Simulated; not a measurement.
# 1T-NiCl2 monolayer in a perpendicular field

What dipole does a perpendicular field induce in the 1T-NiCl2 monolayer, and does the gap follow? A positive field points along +c.

Calculated with an electronic-structure code; plane-wave DFT, PBE-D3(BJ), built-in PAW (set soft_1); PAW set soft_1.

## Step 1: Set-up

The cell holds 3 atoms: 2 Cl and 1 Ni. Its edges and angles: a = 3.500 Å, b = 3.500 Å, c = 34.629 Å, α = 90.0°, β = 90.0°, γ = 120.0°. Vacuum lies along c.

## Step 2: Relaxing the slab

The starting cell is a guess, so the in-plane lattice and the atoms are relaxed first, with the slab cut off from its images along the normal.

input.yaml reads:

```yaml
crystal:
  lattice:
    - [3.5, 0.0, 0.0]
    - [-1.75, 3.0310889132, 0.0]
    - [0.0, 0.0, 34.6288692311]
  atoms:
    - { symbol: Cl, position: [0.6666666667, 0.3333333333, 0.4735932869] }
    - { symbol: Ni, position: [0.0, 0.0, 0.5], spin: 2.0 }
    - { symbol: Cl, position: [0.3333333333, 0.6666666667, 0.5264067131] }
  periodic: [true, true, false]
magnetization:
  spin_polarized: true
kpoints:
  mp_grid: { grid: [12, 12, 1] }
hamiltonian:
  xc: pbe
  dispersion: d3bj
  pseudopotentials: { kind: paw, paw: { folder: soft_1 } }
scf:
  occupations: { method: fermi_dirac, width: 0.05 }
  convergence: { dr2_threshold: 1.0e-09 }
relax:
  f_tol: 0.004
  max_steps: 90
  cell: {}
output:
  write_potential: true
  write_density: true
  volumetric_format: npy
```

Started as:

```sh
> dft run input.yaml --threads 2 --pin off --max-ram 3072MiB --backend cpu --events-out ev --progress --plain --runs-dir out
```

Numbers of over 12 decimals in the logs are rounded to 6 here.

Log:

```text
Warning: relax.cell: scf.convergence.dr2_threshold = 1e-9 eV is looser than the 2.14404942963e-10 eV advised for a relaxation that steers and ends on the stress (1e-10 eV for each atom of the cell: 3, times the square of relax.cell.stress_2d_tol = 0.05 N/m over 11.8 Å (the atoms' height at the walk's start and 5 Å past either face), 4.227e-2 GPa, over a crystal's default 0.05). What an SCF threshold leaves in a stress goes as its square root, and in the free energy as the threshold itself, and one threshold admits the most on a small cell: [figures from the program's tests cut] Set scf.convergence.dr2_threshold to 2.14404942963e-10 eV or tighter. [rest of the remark cut]
Engine: dft, aarch64-unknown-linux-gnu
Pseudopotentials: kind: paw
Pseudopotential: Cl, paw, valence charge 7, recommended cutoff 420 eV (normal), soft_1/Cl.paw
Pseudopotential: Ni, paw, valence charge 18, recommended cutoff 420 eV (normal), soft_1/Ni.paw
Functional definition: PBE
  parameter kappa = 0.804
  parameter beta = 0.066725
  exchange = pbe_x(kappa = kappa, mu = beta*pi^2/3)
  correlation = pbe_c(beta = beta)
Crystal: 3 atoms, lattice volume = 367.371 Å³
Basis set: ecut = 420 eV, 7153 PW (Γ), exchange–correlation on 48×48×480 points (8 copies of the dense FFT grid, shifted against one another)
Bands: 21, of which v1, the nominal top of the filled ones, is band 16 counted from 1 (15 counted from 0)
Symmetry: 12 space group operations
Space group: P-3m1 (ITA 164), of the structure as read, at distance tolerance 7.2e-5 Å
Magnetic group: BNS 164.85 (UNI 1315), of the structure as read, at distance tolerance 7.2e-5 Å
k-points: 19 of 144
Non-local potential: Cl, projectors of the file, l = 0: 2, l = 1: 2, l = 2: 1
Non-local potential: Ni, projectors of the file, l = 0: 3, l = 1: 2, l = 2: 3, l = 3: 1
PAW form: soft (Blöchl's): semilocal exchange-correlation on the pseudo side does not see the compensation charge
PAW one-centre angular grid: Cl, 110 points (default); XC on 64 Gauss nodes
PAW one-centre angular grid: Ni, 590 points (default); XC on 64 Gauss nodes
Initial density: superposition of atomic densities (neutral atoms: chi_scale 0, normalization atom)
Starting moments: Σ|m| = 2 μB on 1 of 3 sites
Initial wavefunctions: pseudopotential atomic-orbital guess
Functional: x = pbe(κ = 0.804, μ = 0.219515), c = pbe(β = 0.066725)
iter 1 solved again at ethr=1.61e-3 eV; its pass at ethr=3.10e-3 eV (dr2=5.16e-1 eV) is discarded
SCF iter   1: F=—  HF=-7998.227251 eV  |F-HF|=—  |Δ(HF+E_count)|=         —  Δρ=1.49e-2 (↑8.54e-3 ↓1.49e-2)  dr2=5.15e-1  dr2_m=2.55e-1  M=2.000 μB ∫|m|=2.017 μB  β_m=0.30  ethr=1.61e-3  ⟨swp⟩=1.2  Hψ=9172  notcnv=0
Mixer restart at iter 1: flushing history
preconditioner: auto → Resta (q_TF=auto, 1.816 Å⁻¹)  ε∞=1.7  [insulator: Δε(μ)=0.757 eV  Ē_g=11.420 eV  σ=0.050 eV  W_gap=1.00  n_scr=20 (ndim 8)  ℏωp=9.5 eV  f_vac=0.837  D(μ)=0.00/eV (n_scr^D=0)  ε∞_Penn≈1.7  vacuum switching on, ρ_ref=9.5e-3 e/Å³]
spin=Collinear: Resta preconditioning applied to the charge; magnetization (m = ρ↑ − ρ↓) channel mixes plain (no charge-response kernel on spin).
SCF iter   2: F=—  HF=-7998.610151 eV  |F-HF|=—  |Δ(HF+E_count)|=   3.83e-1  Δρ=1.19e-2 (↑5.68e-3 ↓1.19e-2)  dr2=2.22e-1  dr2_m=1.73e-1  M=2.000 μB ∫|m|=2.021 μB  β_m=0.62  ethr=1.61e-3  ⟨swp⟩=3.5  Hψ=1314  notcnv=0
SCF iter   3: F=—  HF=-7999.724813 eV  |F-HF|=—  |Δ(HF+E_count)|=         —  Δρ=8.42e-3 (↑8.42e-3 ↓3.98e-3)  dr2=2.60e-1  dr2_m=2.52e-2  M=2.000 μB ∫|m|=2.038 μB  β_m=0.62  ethr=6.93e-4  ⟨swp⟩=6.1  Hψ=2674  notcnv=0  defer=5
SCF iter   4: F=—  HF=-7999.775625 eV  |F-HF|=—  |Δ(HF+E_count)|=   5.08e-2  Δρ=1.23e-2 (↑5.57e-3 ↓1.23e-2)  dr2=7.50e-1  dr2_m=4.24e-2  M=1.999 μB ∫|m|=2.041 μB  β_m=0.35  ethr=6.93e-4  ⟨swp⟩=4.1  Hψ=2433  notcnv=0  recentre
SCF iter   5: F=—  HF=-7999.636926 eV  |F-HF|=—  |Δ(HF+E_count)|=   1.39e-1  Δρ=3.15e-3 (↑3.15e-3 ↓1.19e-3)  dr2=1.10e-2  dr2_m=1.26e-2  M=2.000 μB ∫|m|=2.042 μB  β_m=0.64  ethr=6.93e-4  ⟨swp⟩=3.8  Hψ=2209  notcnv=0
SCF iter   6: F=—  HF=-7999.646640 eV  |F-HF|=—  |Δ(HF+E_count)|=   9.71e-3  Δρ=4.91e-4 (↑1.85e-4 ↓4.91e-4)  dr2=2.18e-4  dr2_m=3.41e-4  M=1.999 μB ∫|m|=2.048 μB  β_m=0.69  ethr=3.45e-5  ⟨swp⟩=3.2  Hψ=2165  notcnv=0
SCF iter   7: F=—  HF=-7999.646595 eV  |F-HF|=—  |Δ(HF+E_count)|=   4.50e-5  Δρ=1.99e-4 (↑1.99e-4 ↓1.66e-4)  dr2=3.02e-4  dr2_m=5.50e-6  M=1.999 μB ∫|m|=2.049 μB  β_m=0.81  ethr=6.81e-7  ⟨swp⟩=3.5  Hψ=1940  notcnv=0
SCF iter   8: F=—  HF=-7999.646616 eV  |F-HF|=—  |Δ(HF+E_count)|=   2.15e-5  Δρ=5.12e-5 (↑5.12e-5 ↓3.15e-5)  dr2=2.13e-5  dr2_m=1.11e-6  M=1.999 μB ∫|m|=2.049 μB  β_m=0.71  ethr=6.81e-7  ⟨swp⟩=3.3  Hψ=1460  notcnv=0
SCF iter   9: F=—  HF=-7999.646617 eV  |F-HF|=—  |Δ(HF+E_count)|=   8.00e-7  Δρ=1.44e-5 (↑5.56e-6 ↓1.44e-5)  dr2=2.59e-7  dr2_m=3.17e-7  M=1.999 μB ∫|m|=2.049 μB  β_m=0.79  ethr=6.65e-8  ⟨swp⟩=3.3  Hψ=1687  notcnv=0
SCF iter  10: F=—  HF=-7999.646617 eV  |F-HF|=—  |Δ(HF+E_count)|=   1.33e-7  Δρ=2.31e-6 (↑1.70e-6 ↓2.31e-6)  dr2=7.26e-9  dr2_m=1.23e-8  M=1.999 μB ∫|m|=2.049 μB  β_m=0.88  ethr=8.09e-10  ⟨swp⟩=3.7  Hψ=1935  notcnv=0
SCF iter  11: F=—  HF=-7999.646617 eV  |F-HF|=—  |Δ(HF+E_count)|=   1.02e-8  Δρ=5.46e-7 (↑4.26e-7 ↓5.46e-7)  dr2=2.33e-9  dr2_m=4.06e-11  M=1.999 μB ∫|m|=2.049 μB  β_m=0.89  ethr=2.27e-11  ⟨swp⟩=3.5  Hψ=1961  notcnv=0
SCF iter  12: F=—  HF=-7999.646617 eV  |F-HF|=—  |Δ(HF+E_count)|=   1.06e-9  Δρ=1.94e-7 (↑6.81e-8 ↓1.94e-7)  dr2=1.77e-10  dr2_m=1.75e-11  M=1.999 μB ∫|m|=2.049 μB  β_m=0.90  ethr=7.28e-12  ⟨swp⟩=3.1  Hψ=1385  notcnv=0
SCF iter  13: F=-7999.646617 eV  HF=-7999.646617 eV  |F-HF|=2.91e-11  |Δ(HF+E_count)|=  4.18e-11  Δρ=1.83e-8 (↑1.39e-8 ↓1.83e-8)  dr2=2.28e-12  dr2_m=3.08e-13  M=1.999 μB ∫|m|=2.049 μB  ethr=1.00e-12  ⟨swp⟩=7.8  Hψ=5667  notcnv=0
SCF 1 converged in 13 iterations: F = -7999.646617 eV  dr2 = 2.28e-12
  greatest PAW one-centre occupation: 1.001 electrons in one spin orbital (limit 2), on the Ni atom at site 1 (counted from 0), in its partial waves of l = 1
relax step   1: F+E_penalty+E_count = -7999.64661707 eV  Δ(F+E_penalty+E_count) = +0.000e0 eV  max|allowed force component| = 4.398e0 eV/Å  Δτ_max = 0.0000 Å  P = +11.087 N/m  Ω = 367.371 Å³  fix = [c, alpha, beta]  reactions: c +0.000 N/m  (13 SCF iters, accepted)
Crystal: 3 atoms, lattice volume = 366.630 Å³
Basis set: ecut = 420 eV, 7141 PW (Γ), exchange–correlation on 48×48×480 points (8 copies of the dense FFT grid, shifted against one another)
Initial density: handed on by an earlier stage of this run
[...]
relax step   5: F+E_penalty+E_count = -8001.17427103 eV  Δ(F+E_penalty+E_count) = -6.025e-4 eV  max|allowed force component| = 5.995e-3 eV/Å  Δτ_max = 0.0051 Å  P = +0.118 N/m  Ω = 356.822 Å³  energy of the carried Pulay correction = +3.858e-4 eV  fix = [c, alpha, beta]  reactions: c +0.000 N/m  (9 SCF iters, accepted)
[...]
relax step   6: F+E_penalty+E_count = -8001.17433896 eV  Δ(F+E_penalty+E_count) = -6.793e-5 eV  max|allowed force component| = 3.397e-3 eV/Å  Δτ_max = 0.0003 Å  P = +0.028 N/m  Ω = 357.548 Å³  energy of the carried Pulay correction = +3.589e-4 eV  fix = [c, alpha, beta]  reactions: c +0.000 N/m  (7 SCF iters, accepted)
Initial wavefunctions: pseudopotential atomic-orbital guess (no wavefunctions were taken with the density)
iter 1 solved again at ethr=2.52e-6 eV; its pass at ethr=3.10e-3 eV (dr2=8.06e-4 eV) is discarded
SCF iter   1: F=—  HF=-8001.174018 eV  |F-HF|=—  |Δ(HF+E_count)|=         —  Δρ=2.74e-5 (↑9.79e-6 ↓2.74e-5)  dr2=3.53e-6  dr2_m=3.30e-7  M=2.000 μB ∫|m|=2.065 μB  β_m=0.65  ethr=2.52e-6  ⟨swp⟩=4.7  Hψ=10592  notcnv=0
eigensolver tolerance schedule: the retry pair's looser diagonalisation over-reported the residual by 227.05 of it (diagonalisation noise at 0.23 of the residual, at the tolerance the schedule requests for it); recorded, not acted on — ethr = c·dr2/N_el stays at c = 1.0e-1
preconditioner: auto → Resta (q_TF=auto, 1.825 Å⁻¹)  ε∞=1.8  [insulator: Δε(μ)=1.189 eV  Ē_g=10.733 eV  σ=0.050 eV  W_gap=1.00  n_scr=20 (ndim 8)  ℏωp=9.6 eV  f_vac=0.820  D(μ)=0.00/eV (n_scr^D=0)  ε∞_Penn≈1.8  vacuum switching on, ρ_ref=8.4e-3 e/Å³]
spin=Collinear: Resta preconditioning applied to the charge; magnetization (m = ρ↑ − ρ↓) channel mixes plain (no charge-response kernel on spin).
SCF iter   2: F=—  HF=-8001.173981 eV  |F-HF|=—  |Δ(HF+E_count)|=   3.68e-5  Δρ=7.85e-6 (↑7.85e-6 ↓6.09e-6)  dr2=5.97e-7  dr2_m=6.67e-9  M=2.000 μB ∫|m|=2.065 μB  β_m=0.49  ethr=1.10e-8  ⟨swp⟩=3.3  Hψ=1858  notcnv=0
SCF iter   3: F=—  HF=-8001.173982 eV  |F-HF|=—  |Δ(HF+E_count)|=   9.26e-7  Δρ=7.81e-6 (↑7.81e-6 ↓5.47e-6)  dr2=2.84e-7  dr2_m=6.97e-9  M=2.000 μB ∫|m|=2.065 μB  β_m=0.46  ethr=1.87e-9  ⟨swp⟩=3.0  Hψ=1618  notcnv=0
SCF iter   4: F=—  HF=-8001.173982 eV  |F-HF|=—  |Δ(HF+E_count)|=   4.17e-8  Δρ=5.06e-6 (↑1.35e-6 ↓5.06e-6)  dr2=8.22e-8  dr2_m=2.90e-8  M=2.000 μB ∫|m|=2.065 μB  β_m=0.58  ethr=8.87e-10  ⟨swp⟩=3.1  Hψ=1504  notcnv=0
SCF iter   5: F=—  HF=-8001.173983 eV  |F-HF|=—  |Δ(HF+E_count)|=   2.98e-7  Δρ=3.92e-6 (↑1.52e-6 ↓3.92e-6)  dr2=5.01e-8  dr2_m=2.21e-8  M=2.000 μB ∫|m|=2.065 μB  β_m=0.79  ethr=2.57e-10  ⟨swp⟩=3.2  Hψ=1450  notcnv=0
SCF iter   6: F=—  HF=-8001.173983 eV  |F-HF|=—  |Δ(HF+E_count)|=   2.39e-7  Δρ=1.28e-6 (↑7.97e-7 ↓1.28e-6)  dr2=1.44e-8  dr2_m=2.82e-10  M=2.000 μB ∫|m|=2.065 μB  β_m=0.71  ethr=1.57e-10  ⟨swp⟩=3.7  Hψ=1939  notcnv=0
SCF iter   7: F=—  HF=-8001.173983 eV  |F-HF|=—  |Δ(HF+E_count)|=   3.13e-9  Δρ=1.08e-6 (↑2.67e-7 ↓1.08e-6)  dr2=5.73e-9  dr2_m=5.76e-10  M=2.000 μB ∫|m|=2.065 μB  β_m=0.74  ethr=4.50e-11  ⟨swp⟩=2.3  Hψ=1226  notcnv=0
SCF iter   8: F=—  HF=-8001.173983 eV  |F-HF|=—  |Δ(HF+E_count)|=   6.07e-9  Δρ=2.31e-7 (↑2.89e-8 ↓2.31e-7)  dr2=2.06e-10  dr2_m=4.04e-11  M=2.000 μB ∫|m|=2.065 μB  β_m=0.85  ethr=1.79e-11  ⟨swp⟩=3.2  Hψ=1726  notcnv=0
SCF iter   9: F=-8001.173983 eV  HF=-8001.173983 eV  |F-HF|=1.64e-11  |Δ(HF+E_count)|=  8.99e-10  Δρ=8.45e-8 (↑6.33e-9 ↓8.45e-8)  dr2=2.63e-11  dr2_m=6.45e-12  M=2.000 μB ∫|m|=2.065 μB  ethr=1.00e-12  ⟨swp⟩=11.2  Hψ=6706  notcnv=0
SCF 7 converged in 9 iterations: F = -8001.173983 eV  dr2 = 2.63e-11
relax step   7: F+E_penalty+E_count = -8001.17398290 eV  Δ(F+E_penalty+E_count) = +3.561e-4 eV  max|allowed force component| = 3.373e-3 eV/Å  Δτ_max = 0.0000 Å  P = +0.029 N/m  Ω = 357.548 Å³  fix = [c, alpha, beta]  reactions: c +0.000 N/m  stress off target by 2.94e-2 N/m on what of the cell is left free  SCF on the basis re-selected at this cell (its energy is not comparable with the rows above)  (9 SCF iters)
basis re-selected at this cell: Δ(F+E_penalty+E_count) = +3.561e-4 eV, ΔP = +0.001 N/m vs the last step (what re-selecting the basis moved, of the pressure what is left beyond the Pulay correction that the steps carried, after the strain that the cell walked since its last selection, with what the two solves' SCF thresholds leave and, on support functions, any second-order correction that the steps lacked; it is no m [...]
WARN: The output density's exchange-correlation potential varies sharply where the density is thin. Do not read a vacuum level from v_tot or v_xc, or from such a field of the output density. On a cell that repeats whose density bears no net charge and no dipole along the vacuum's axis use v_es (v_loc + v_h of the components); under efield.dipole_correction with no amplitude use v_es + v_field, which holds any externa [...]
SCF converged after 9 iterations
Magnetization: 2.0000 μB (17.0000 up, 15.0000 down)
Absolute magnetization: 2.0621 μB (∫|ρ↑−ρ↓|, with the PAW one-centre terms)
Spin contamination: 0.0029 ħ² per cell (⟨S²⟩ above its minimum at these occupations)
Per-site moments (μB) at R_I (Å): [(0.210590, 0.985561), (1.474339, 0.985561), (0.210590, 0.985561)]
Free energy (F): -8001.173983 eV
Harris-Foulkes:  -8001.173983 eV  (|F-HF|=1.64e-11)
Internal energy: -8001.173982 eV  (E = F + TS)
E sigma→0 (E₀):  -8001.173982 eV
Entropy (-TS):   -0.000001 eV (-0.000 meV/atom)
Fermi energy:    -6.005756 eV
--- Per-component energies (eV) ---
  E_band       = -904.394278
  E_kinetic    = 638.771415
  E_local      = -71895.168844  (includes V_loc(G=0)·N_el)
  E_nonlocal   = -51.058485
  E_hartree    = 35691.971296
  E_xc         = -325.330030
  E_vxc        = -375.303084  (∫ρ·V_xc dr)
  E_paw        = -2976.168538  (= ΣΔE_a)
  E_vpaw       = -605.578388  (= ΣTr[D̂ρ^β])
  E_aug_tail   = 0.001135  (compensation charges beyond the density's cutoff)
  E_ewald      = 30916.355659
  E_disp       = -0.547591  (pairwise vdW)
  E_smearing   = -0.000001  (= −TS)
  E_closure    = 0.000000  (closes the sum)
  Σ components = -8001.173983   (vs F -8001.173983, Δ=0.00e0)
--- Forces (eV/Å), atoms counted from 1 ---
  atom   1  Cl     0.00000000     0.00000000     0.00337262
  atom   2  Ni     0.00000000     0.00000000     0.00000000
  atom   3  Cl     0.00000000    -0.00000000    -0.00337262
  max |Σ_I F_I| component: 0.00e0 eV/Å
--- 2D stress c σ (N/m, compression-positive) ---
        0.029438      -0.000000       0.000000
       -0.000000       0.029438       0.000000
        0.000000       0.000000       0.000000
  P = ½ c Tr σ = 0.0294 N/m
--- Band table (eV; the first three rows and the last of 38) ---
  k-point 0 ↑: bands = [... 12 lower, -8.1694, -8.1694, -7.9070, -6.5558, -6.5558, -1.6792, -0.5198, -0.1662, ... 1 higher]
  k-point 1 ↑: bands = [... 12 lower, -8.2372, -8.0050, -7.7653, -6.7528, -6.6052, -1.4262, -0.3622, 0.0947, ... 1 higher]
  k-point 2 ↑: bands = [... 12 lower, -8.2792, -7.8500, -7.6823, -7.1349, -6.7077, -0.8291, -0.0668, 0.3211, ... 1 higher]
  k-point 18 ↓: bands = [... 12 lower, -7.3055, -7.0191, -7.0191, -5.2104, -5.2104, 0.0806, 2.1852, 2.1852, ... 1 higher]
  the weakly bound empty levels are not read free of the cell's end (no_gap_told)
--- Relaxed structure (6 steps of the walk, 6 accepted, 1 SCFs on fresh bases) ---
  F+E_penalty+E_count = -8001.17398290 eV   max|allowed force component| = 3.373e-3 eV/Å   (the final SCF, on the basis selected at the relaxed cell)
  cell:  # Å, volume = 357.5481 Å³
    - [3.452890, 0.0, 0]
    - [-1.726445, 2.990291, 0]
    - [0, 0, 34.6288692311]
  atoms:
    - { symbol: Cl, position: [0.666667, 0.333333, 0.461970] }
    - { symbol: Ni, position: [0, 0, 0.5] }
    - { symbol: Cl, position: [0.333333, 0.666667, 0.538030] }
```

Run time: 79 s. Hardware: 2 threads of Arm Neoverse V1, shared host; peak memory 0.68 GiB.

Relaxation path:

| step | energy less that of the first step (eV) | largest force component (eV/Å) | volume (Å³) |
| --- | --- | --- | --- |
| 1 | 0.0000 | 4.3978 | 367.37 |
| 2 | -1.1909 | 1.8525 | 366.63 |
| 3 | -1.5132 | 0.3538 | 357.27 |
| 4 | -1.5271 | 0.0603 | 356.07 |
| 5 | -1.5277 | 0.0060 | 356.82 |
| 6 | -1.5277 | 0.0034 | 357.55 |
| 7* | -1.5274 | 0.0034 | 357.55 |

Relaxation steps marked * repeat the geometry before them on a plane-wave basis chosen anew for their cell, so energy and pressure can jump there.

The run keeps the 12 symmetry operations that it works with, so distortions that break them were not tested.

| cell as run | before | after | change |
| --- | --- | --- | --- |
| a (Å) | 3.500 | 3.453 | -1.3 % |
| b (Å) | 3.500 | 3.453 | -1.3 % |

The atoms that moved most (Å, along periodic axes as changes of fractional coordinates times the final cell, across vacuum about the mean position):

| atom | dx | dy | dz | length |
| --- | --- | --- | --- | --- |
| Cl1 | 0.000 | 0.000 | -0.402 | 0.402 |
| Cl3 | 0.000 | 0.000 | 0.402 | 0.402 |

The relaxed structure:

```xyz
3
Lattice="3.4529 0.0000 0.0000 -1.7264 2.9903 0.0000 0.0000 0.0000 34.6289" Properties=species:S:1:pos:R:3
Cl    1.7264    0.9968   15.9975
Ni    0.0000    0.0000   17.3144
Cl    0.0000    1.9935   18.6314
```

This step gave:

* total moment: 2.000 μB
* site moments: 0.2106, 1.474, 0.2106 μB

Site moment by atom:

| atom | site moment (μB) |
| --- | --- |
| Cl1 | 0.21 |
| Ni2 | 1.47 |
| Cl3 | 0.21 |

The lattice constant a goes from 3.500 to 3.453 Å.

(Part 1 of 2 ends here.)

[Logs are printed without paths, hosts, clocks, repeated set-up lines and the standing remarks that a program may print on its own settings, such as how far it seeks lower states.]

[Hosts, paths, dates, database ids (printed as entryN), source tags and the programs' standing remarks are cut or masked in the printed files.]

[Maps of the electrostatic potential energy from the program leave out the sawtooth potential of an applied field or a dipole correction, so their vacuum need not be flat; planar profiles and work functions include it.]
